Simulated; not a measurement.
# CdBr2 (model cell, started as fluorite): following an unstable mode

Aim: this structure of CdBr2 (model cell, started as fluorite) is to be tested for unstable modes, and one is followed downhill.

Main program and level: unnamed code; DFT PBEsol, scalar-relativistic, plane waves, norm-conserving pseudopotentials.

Most raw output is cut from this account.

The structure was built from a prototype and need not be the compound's stable phase.

### 1. The starting structure

It takes space group Fm-3m (No. 225, cubic). The conventional cell has a = 6.861 Å, b = 6.861 Å, c = 6.861 Å, α = 90.00°, β = 90.00°, γ = 90.00°. Nearest to Cd lie 8 Br at 2.97 Å. Nearest to Br lie 4 Cd at 2.97 Å. Farther neighbours and most contacts between anions are not listed.

### 2. Response at finite wavevector

The cell comes from relaxations at this level that are not shown. Stability and thermal properties need the whole zone. Linear response on a 2×2×2 q mesh gives force constants as far as a supercell of that size would, and the tensors from the zone-centre run are typed in so that the long-range dipole term is interpolated apart.

input.yaml reads:

```yaml
crystal:
  lattice:
    - [0.0, 3.4304715765, 3.4304715765]
    - [3.4304715765, 0.0, 3.4304715765]
    - [3.4304715765, 3.4304715765, 0.0]
  atoms:
    - { symbol: Cd, position: [0.0, 0.0, 0.0] }
    - { symbol: Br, position: [0.25, 0.25, 0.25] }
    - { symbol: Br, position: [0.75, 0.75, 0.75] }
kpoints:
  mp_grid: { grid: [8, 8, 8] }
hamiltonian:
  xc: pbesol
  pseudopotentials: { kind: nc }
scf:
  occupations: { method: fixed }
output:
  eigenvalues: true
phonons:
  method: dfpt
  qmesh: [2, 2, 2]
  temperatures: { t_max: 1000, t_step: 50 }
  qpath:
    path:
      - [[0.0, 0.0, 0.0], [0.5, 0.0, 0.5], [0.625, 0.25, 0.625]]
      - [[0.375, 0.375, 0.75], [0.0, 0.0, 0.0], [0.5, 0.5, 0.5], [0.5, 0.25, 0.75], [0.5, 0.0, 0.5]]
    npoints: 10
  non_analytic_term:
    high_frequency_dielectric_tensor: [[5.9867, 0.0, 0.0], [0.0, 5.9867, 0.0], [0.0, 0.0, 5.9867]]
    born_effective_charges:
      - { species: Cd, tensor: [[3.0645, 0.0, 0.0], [0.0, 3.0645, 0.0], [0.0, 0.0, 3.0645]] }
      - { species: Br, tensor: [[-1.5322, 0.0, 0.0], [0.0, -1.5322, 0.0], [0.0, 0.0, -1.5322]] }
      - { species: Br, tensor: [[-1.5322, 0.0, 0.0], [0.0, -1.5322, 0.0], [0.0, 0.0, -1.5322]] }
    source: "zone-centre run at this cell"
```

Launch:

```console
> dft run input.yaml --threads 4 --pin off --max-ram 7168MiB --backend cpu --events-out ev --progress --plain --runs-dir out
```

Elapsed: 2.8 min, on 4 threads of Arm Neoverse V2, shared host; peak memory 3 GiB; 11 min of CPU time.

This step gave:

```
gap on the k-mesh                                       : 0.2647 eV
volume per atom                                         : 26.91 Å³
sum-rule residual before enforcement                    : 2.77e-4 eV/Å²
lowest frequency on the path                            : -109.5 cm⁻¹
point group                                             : m-3m
highest frequency on the path or at a solved wavevector : 158.4 cm⁻¹
highest optical mode at the zone centre (no LO-TO term) : 119.6 cm⁻¹
lowest optical zone-centre mode                         : 56.8 cm⁻¹
lowest mode on the q mesh (acoustic modes at Γ apart)   : -109.5 cm⁻¹
```

Frequencies (cm⁻¹) solved at each irreducible wavevector; negative means imaginary. Frequencies by wavevector, by row:

```csv
q in reciprocal lattice units,star,mode 1,mode 2,mode 3,mode 4,mode 5,mode 6,mode 7,mode 8,mode 9
0 0 0,1,0,0,0,56.8,56.8,56.8,119.6,119.6,119.6
0 0 -0.5,4,30.6,30.6,68.4,94.4,94.4,102.8,102.8,110.6,113.6
0 -0.5 -0.5,3,-109.5,-74.8,-74.8,21.8,21.8,111.8,144.2,144.2,158.4
```

Interpolated from a 2×2×2 q mesh, with the LO-TO term (at Γ the limit along the path; where Γ stands inside the path, tables give the limit on arrival). The phonon branches at the labelled points (cm⁻¹):

```csv
point,branch 1,branch 2,branch 3,branch 4,branch 5,branch 6,branch 7,branch 8,branch 9
Γ,0,0,0,57,57,120,120,120,133
halfway,-41,-41,32,32,46,84,136,136,144
X,-110,-75,-75,22,22,112,144,144,158
halfway,-106,-68,-67,24,32,107,142,142,158
U,-96,-43,-39,30,49,92,135,137,157
jump to K,-96,-43,-39,30,49,92,135,137,157
halfway,-41,38,40,62,90,98,100,124,141
Γ,0,0,0,57,57,120,120,120,133
halfway,30,30,44,67,67,116,116,116,125
L,31,31,68,94,94,103,103,111,114
halfway,-52,-39,29,58,74,97,99,141,145
W,-92,-85,22,75,75,93,93,152,156
halfway,-103,-78,-35,22,43,102,132,147,158
X,-110,-75,-75,22,22,112,144,144,158
```

Symmetry leaves 3 wavevectors to solve. The lowest mode among them, the acoustic zeros apart, lies at q = (0, -0.5, -0.5) and is imaginary, 109.5i cm⁻¹, so the energy falls along it.

### 3. The mode frozen in, largest atomic shift 0 Å

The mode followed lies at q = (0, -0.5, -0.5) with frequency 109.5i cm⁻¹, the softest among the wavevectors solved. At small amplitude the distorted cell has space group no. 137 by a symmetry search on the positions. The undistorted cell that holds it gives the zero of energy on the same k mesh.

System of this step: CdBr2 (model cell, started as fluorite). The structure is cubic, space group Fm-3m (No. 225). Conventional cell: a = 6.861 Å, b = 6.861 Å, c = 6.861 Å, α = 90.00°, β = 90.00°, γ = 90.00°. Cd has 8 Br at 2.97 Å nearest. Nearest to Br lie 4 Cd at 2.97 Å. Farther neighbours and most contacts between anions are not listed.

input.yaml reads:

```yaml
crystal:
  lattice:
    - [0.0, -3.4304715765, -3.4304715765]
    - [0.0, 3.4304715765, -3.4304715765]
    - [6.8609431529, 0.0, 0.0]
  atoms:
    - { symbol: Cd, position: [0.0, 0.0, 0.0] }
    - { symbol: Cd, position: [0.5, 0.5, 0.5] }
    - { symbol: Br, position: [0.0, 0.5, 0.75] }
    - { symbol: Br, position: [0.5, 0.0, 0.25] }
    - { symbol: Br, position: [0.0, 0.5, 0.25] }
    - { symbol: Br, position: [0.5, 0.0, 0.75] }
kpoints:
  mp_grid: { grid: [6, 6, 6] }
hamiltonian:
  xc: pbesol
  pseudopotentials: { kind: nc }
scf:
  occupations: { method: gaussian, width: 0.02 }
output:
  forces: true
  stress: true
  eigenvalues: true
```

Wall time 23 s (4 threads); peak memory 1.6 GiB.

Numbers from this step:

| Item | Value |
| --- | --- |
| pressure | 0.004451 GPa |
| gap on the k-mesh | 0.2644 eV |
| energy from the undistorted cell | 0 meV/atom |

The run ends at a pressure of 0.00 GPa.

### 4. The mode frozen in, largest atomic shift 0.6 Å

The atoms are moved along the unstable eigenvector, the largest shift by 0.6 Å, with the cell fixed.

input.yaml, the sections that differ from step 3:

```yaml
crystal:
  lattice:
    - [0.0, -3.4304715765, -3.4304715765]
    - [0.0, 3.4304715765, -3.4304715765]
    - [6.8609431529, 0.0, 0.0]
  atoms:
    - { symbol: Cd, position: [0.0, 0.0, 0.0] }
    - { symbol: Cd, position: [0.5, 0.5, 0.5] }
    - { symbol: Br, position: [0.0, 0.5, 0.8374515335] }
    - { symbol: Br, position: [0.5, 0.0, 0.1625484665] }
    - { symbol: Br, position: [0.0, 0.5, 0.3374515335] }
    - { symbol: Br, position: [0.5, 0.0, 0.6625484665] }
# kpoints, hamiltonian, scf, output: as in step 3
```

The job ended after 21 s (4 threads; peak memory 1.7 GiB; 81 s of CPU time).

This step gave:

```yaml
pressure: 1.434 GPa
gap_on_the_k_mesh: 0.9236 eV
energy_from_the_undistorted_cell: -121.3 meV/atom
```

The energy, extrapolated to zero smearing, is -121.31 meV/atom against the undistorted cell.

The run ends at a pressure of 1.43 GPa, with forces up to 0.096 eV/Å.

### 5. Energy along the mode, all amplitudes (two of the runs are shown above)

An imaginary frequency means negative curvature, so the energy should fall and then rise again as anharmonic terms take over.

This step gave:

| Property | Result |
| --- | --- |
| depth at the lowest point sampled | 121.3 meV/atom |
| largest atomic shift at that point | 0.6 Å |

Energy from the parent against largest atomic shift:

```csv
largest atomic shift (Å),energy from the parent (meV/atom)
0.000,0
0.040,-1.87
0.080,-7.28
0.140,-20.9
0.220,-45.7
0.320,-79.0
0.450,-112
0.600,-121
```

Displacement at unit largest shift by atom:

```csv
atom,x (Å),y (Å),z (Å),size
Cd1,0.00,0.00,0.00,0.00
Cd2,0.00,0.00,0.00,0.00
Br3,1.00,0.00,0.00,1.00
Br4,-1.00,0.00,0.00,1.00
Br5,1.00,0.00,0.00,1.00
Br6,-1.00,0.00,0.00,1.00
```

The lowest of the steps tried is the last one, at 0.6 Å, 121 meV/atom below the parent; the bottom of the well need not coincide with a step.

### 6. Relaxation from the frozen mode

Starting from the lowest point found, all atoms and the cell are let go, so that strain and other modes of the same symmetry can join in.

Edit input.yaml of step 4 so:

```diff
@@ -18,3 +18,3 @@
 scf:
-  occupations: { method: gaussian, width: 0.02 }
+  occupations: { method: fixed }
 output:
@@ -23 +23,10 @@
   eigenvalues: true
+  write_density: true
+  write_potential: true
+  elf: true
+  volumetric_format: npy
+relax:
+  adjacent_minimum: "off"
+  f_tol: 0.002
+  max_steps: 120
+  cell: { stress_tol: 0.03 }
```

It took 14 min on 4 threads; peak memory 2.1 GiB.

Step by step (22 of 33):

```csv
step,energy less that of the first step (eV),largest force component (eV/Å),pressure (GPa),volume (Å³)
1,0.0000,0.0956,1.43,161.48
3,-0.3212,0.1078,-0.05,167.56
4,-0.3583,0.0208,0.06,170.06
6,-0.3589,0.0008,0.04,169.96
7,-0.3589,0.0001,0.00,170.11
9,-0.4276,0.0021,0.29,172.50
10,-0.4520,0.0059,0.12,175.92
12,-0.4623,0.0011,0.01,178.62
13*,-0.4852,0.0013,0.22,178.62
15,-0.5276,0.0562,-0.15,184.29
16,-0.5367,0.1181,0.32,186.43
18,-0.5444,0.0004,0.00,186.05
19*,-0.5738,0.0001,0.26,186.05
21,-0.6165,0.0060,0.10,190.43
22,-0.6249,0.0006,-0.04,192.93
24,-0.6254,0.0068,0.02,192.68
25,-0.6254,0.0000,0.00,192.65
27,-0.6511,0.0005,0.14,194.58
28,-0.6546,0.0017,0.05,197.69
30*,-0.6581,0.0001,0.04,198.12
31,-0.6590,0.0004,0.02,199.53
33*,-0.6595,0.0003,0.01,200.35
```

Relaxation steps marked * repeat the geometry before them on a plane-wave basis chosen anew for their cell, so energy and pressure can jump there. Other such steps can lie between the rows shown.

The run keeps the 16 symmetry operations that it works with, so distortions that break them were not tested.

```csv
cell as run,before,after,change
a (Å),4.851,4.121,-15.1 %
b (Å),4.851,4.121,-15.1 %
c (Å),6.861,11.798,+72.0 %
volume (Å³/atom),26.91,33.39,+24.1 %
```

The atoms that moved most (Å, as changes of fractional coordinates times the final cell):

```csv
atom,dx,dy,dz,length
Br3,0.326,0.000,0.000,0.326
Br6,-0.326,0.000,0.000,0.326
Br4,-0.326,0.000,0.000,0.326
Br5,0.326,0.000,0.000,0.326
```

Final coordinates:

```xyz
6
Lattice="0.0000 -2.9139 -2.9139 0.0000 2.9139 -2.9139 11.7983 0.0000 0.0000" Properties=species:S:1:pos:R:3 pbc="T T T"
Cd    0.0000    0.0000    0.0000
Cd    5.8992    0.0000   -2.9139
Br   10.2061    1.4569   -1.4569
Br    1.5922   -1.4569   -1.4569
Br    4.3069    1.4569   -1.4569
Br    7.4914   -1.4569   -1.4569
```

This step gave:

| Item | Value |
| --- | --- |
| pressure | 0.007419 GPa |
| gap on the k-mesh | 2.413 eV |
| volume per atom | 33.39 Å³ |

Electrostatic potential energy in the ac plane at fractional y = 0.500, with atoms of Cd and Br within 0.2 Å of it. With pseudopotentials it is smooth inside the atoms' cores, unlike the true potential.

Ten even steps from '_' (-103 eV) to '@' (10 eV), each cell a mean:
```
@@@@@@@@@@@@@@@@@@@@@@@@@@@@
**##%%@@@@@@@@@@@@@@@@@@%%##
__::**%%@@@@@@@@@@@@@@%%==..
__..**%%@@@@@@@@@@@@@@%%==..
**##%%@@@@@@@@@@@@@@@@@@%%##
@@@@@@@@@@@@@@@@@@@@@@@@@@@@
@@@@@@@@@@@@@@@@@@@@@@@@@@@@
@@@@@@@@@@@@@@@@@@@@@@@@@@@@
@@@@@@@@@@@@@@@@@@@@@@@@@@@@
@@@@@@@@@@@@@@@@@@@@@@@@@@@@
@@@@@@@@%%##++==**%%@@@@@@@@
@@@@@@@@##::______==%%@@@@@@
@@@@@@@@%%==____::++%%@@@@@@
**##%%@@@@%%####%%%%@@@@%%##
__::**%%@@@@@@@@@@@@@@%%==..
__..**%%@@@@@@@@@@@@@@%%==..
**##%%@@@@@@@@@@@@@@@@@@%%##
@@@@@@@@@@@@@@@@@@@@@@@@@@@@
@@@@@@@@@@@@@@@@@@@@@@@@@@@@
@@@@@@@@@@@@@@@@@@@@@@@@@@@@
@@@@@@@@@@@@@@@@@@@@@@@@@@@@
@@@@@@@@@@@@@@@@@@@@@@@@@@@@
@@@@@@@@@@@@@@@@@@@@@@@@@@@@
@@@@@@@@@@@@@@@@@@@@@@@@@@@@
```
Columns run along a (4.1 Å; values clipped at the 3rd and 97th percentile), rows up along c (11.8 Å). Atoms in or near the plane, at fractional coordinates: Cd at (0.50, 0.50), Br at (0.00, 0.87), Br at (0.00, 0.37).

ELF in the ac plane at fractional y = 0.500, with atoms of Cd and Br within 0.2 Å of it. It is the smooth field of the valence electrons, not physical close to the nuclei.

Ten even steps from '_' (0.00) to '@' (0.90), each cell a mean:
```
####**==::..______..--++**##
%%%%@@%%**--____..==##%%@@%%
..==@@@@%%++____::**@@@@%%--
..++@@@@%%**____::##@@@@%%--
@@@@@@@@##==____..++%%@@@@@@
%%%%##**::________..==**%%%%
----..________________..::--
____________________________
____________________________
________......::......______
____....::==****++==::..____
::::....==##++--##**--....::
##**==::--**##**##++::::++**
%%%%%%**::::--==--::--**%%%%
..==@@%%++::......--##@@##--
..==%%@@##--____..==%%@@##--
@@@@@@%%++::______--**%%@@@@
%%%%##==..__________::++##%%
----..__________________::--
____________________________
____________________________
____________________________
____________________________
::::..________________....::
```
Columns run along a (4.1 Å), rows up along c (11.8 Å). Atoms in or near the plane, at fractional coordinates: Cd at (0.50, 0.50), Br at (0.00, 0.87), Br at (0.00, 0.37).

Valence density in the ac plane at fractional y = 0.500, with atoms of Cd and Br within 0.2 Å of it. It is the smooth field of the valence electrons, not physical close to the nuclei.

Ten steps, logarithmic in the rise over the least value, from '_' (0 e/Å³) to '@' (14 e/Å³), each cell a mean:
```
::::....______________....::
====--::..__________..::--==
::====--::..______..::====--
::====--::..______..::====--
====--::..__________..::====
::::....______________....::
____________________________
____________________________
____________________________
________....::::::..________
______..--++##%%**==::..____
__....::++%%@@@@@@##--::..__
::::::::==##@@@@@@**--::::::
====----::--++++==--::--====
--====--::..........::====--
::====--::..______..::--==--
====--::..__________..::--==
::::....______________....::
____________________________
____________________________
____________________________
____________________________
____________________________
____________________________
```
Columns run along a (4.1 Å), rows up along c (11.8 Å). Atoms in or near the plane, at fractional coordinates: Cd at (0.50, 0.50), Br at (0.00, 0.87), Br at (0.00, 0.37).

The distorted start has space group P4_2/nmc; the relaxation ends in P4_2/nmc.

### 7. The new phase in its own primitive cell

The relaxed structure is symmetrised, reduced to its primitive cell and relaxed tightly, as its phonons need.

input.yaml reads:

```yaml
crystal:
  lattice:
    - [4.1208609201, 0.0, 0.0]
    - [0.0, 4.1208609201, 0.0]
    - [0.0, 0.0, 11.7983105669]
  atoms:
    - { symbol: Cd, position: [0.0, 0.0, 0.0] }
    - { symbol: Cd, position: [0.5, 0.5, 0.5] }
    - { symbol: Br, position: [0.0, 0.5, 0.8650446406] }
    - { symbol: Br, position: [0.5, 0.0, 0.1349553594] }
    - { symbol: Br, position: [0.0, 0.5, 0.3650446406] }
    - { symbol: Br, position: [0.5, 0.0, 0.6349553594] }
kpoints:
  mp_grid: { grid: [6, 6, 2] }
hamiltonian:
  xc: pbesol
  pseudopotentials: { kind: nc }
scf:
  occupations: { method: fixed }
output:
  forces: true
  stress: true
  eigenvalues: true
relax:
  adjacent_minimum: "off"
  f_tol: 0.001
  max_steps: 60
  cell: { stress_tol: 0.01 }
```

Run time: 75 s. Hardware: 4 threads; peak memory 1.7 GiB; 4.9 min of CPU time.

The steps of the relaxation:

```csv
step,energy less that of the first step (eV),largest force component (eV/Å),pressure (GPa),volume (Å³)
1,0.0000,0.0002,0.01,200.35
2,0.0000,0.0001,0.00,200.48
3,0.0000,0.0001,0.00,200.77
4,0.0000,0.0001,0.00,200.78
5*,0.0000,0.0001,0.00,200.78
```

Relaxation steps marked * repeat the geometry before them on a plane-wave basis chosen anew for their cell, so energy and pressure can jump there.

The run keeps the 16 symmetry operations that it works with, so distortions that break them were not tested.

```csv
"conventional cell, symmetrised",before,after,change
a (Å),4.121,4.119,-0.0 %
b (Å),4.121,4.119,-0.0 %
c (Å),11.798,11.834,+0.3 %
volume (Å³/atom),33.39,33.46,+0.2 %
```

Final coordinates:

```
Cd Br
1.0
     4.11908    0.00000    0.00000
     0.00000    4.11908    0.00000
     0.00000    0.00000   11.83373
Cd Br
2 4
Direct
  0.00000 0.00000 0.00000
  0.50000 0.50000 0.50000
  0.00000 0.50000 0.86534
  0.50000 0.00000 0.13466
  0.00000 0.50000 0.36534
  0.50000 0.00000 0.63466
```

This step gave:

* pressure: -0.001130 GPa
* gap on the k-mesh: 2.419 eV
* volume per atom: 33.46 Å³
* direct gap on mesh: 2.419 eV

The largest force component left is 0.12 meV/Å and the pressure is -0.001 GPa, within the tolerances set. The cell now holds 33.46 Å³/atom.

### 8. Results

| Item | Value |
| --- | --- |
| unstable mode of the parent | q = (0, -0.5, -0.5), 110i cm⁻¹ |
| depth at the lowest point sampled | 121 meV/atom |
| largest atomic shift at that point | 0.6 Å |
| space group reached (within 0.01 Å) | P4_2/nmc |
| energy gained over the parent (first relaxation, on the mesh of the frozen mode) | 231 meV/atom |
| volume per atom, phase reached | 33.5 Å³ |
| gap on the k-mesh, phase reached | 2.42 eV |

In words: Along this mode the structure falls into P4_2/nmc, 231 meV/atom below the parent. At the parent's cell the well is 121.3 meV/atom deep on the steps tried, with its lowest point at a shift of 0.6 Å. That is the last step tried, so the steps alone don't bracket the bottom of the well. Relaxing atoms and cell changes the gain by +109.91 meV/atom against the lowest step (energies at zero smearing). The modes of the phase reached were not computed on this path. Each path keeps the symmetry of its pattern, so a lower phase may lie along a pattern not tried. The program warns that the interpolation holds no quadrupole term, so branches close to Γ can be off in this crystal. The starting cell was built on a prototype and not taken from a measurement, so the phase need not exist.

[Logs are printed without paths, hosts, clocks, repeated set-up lines and the standing remarks that a program may print on its own settings, such as how far it seeks lower states.]

[Hosts, paths, dates, database ids (printed as entryN), source tags and the programs' standing remarks are cut or masked in the printed files.]
